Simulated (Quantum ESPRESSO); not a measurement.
# Dipole at the next field: 1T-SnI2, 1 layer

How the rows were computed: Quantum ESPRESSO 7.5, LDA, GBRV ultrasoft; sawtooth field along the normal with dipole correction, ions clamped, threshold 1e-9 Ry; cell area 18.175 Å².

```tsv
field (V/Å)	dipole (e Å a cell)
0	0.00000
0.1	0.05657
0.2	0.11320
```

**Question.** What is the dipole at 0.4 V/Å, and what electrostatic thickness 4πα/A follows from the rows?

**Fit.** The slope is (0.11320 − (0.00000))/0.2 = 0.5660 e Å²/V, so 4πα/A = 180.95 × 0.5660/18.175 = 5.64 Å. Linear response gives p = 0.00000 + 0.5660 × (0.4) = 0.22640 e Å; a parabola through the three rows gives 0.22664.

**The withheld run.** p = 0.22654 e Å. The line misses by 0.1 % of the induced dipole and the parabola by 0.0 %. The response is linear over this range.

**Limits.** Electrons alone respond; local and semilocal functionals tend to overscreen.

Measured cost of this study's runs, whether or not they are used above (Quantum ESPRESSO's pw.x, SCF, LDA, SnI2, 3 atoms, k-mesh 6×6×1, cutoff 40 Ry): 4 runs, 23 to 32 s each, on 4 MPI ranks of Arm Neoverse V1, shared host.

[Logs are printed without paths, hosts, clocks, repeated set-up lines and the standing remarks that a program may print on its own settings, such as how far it seeks lower states.]
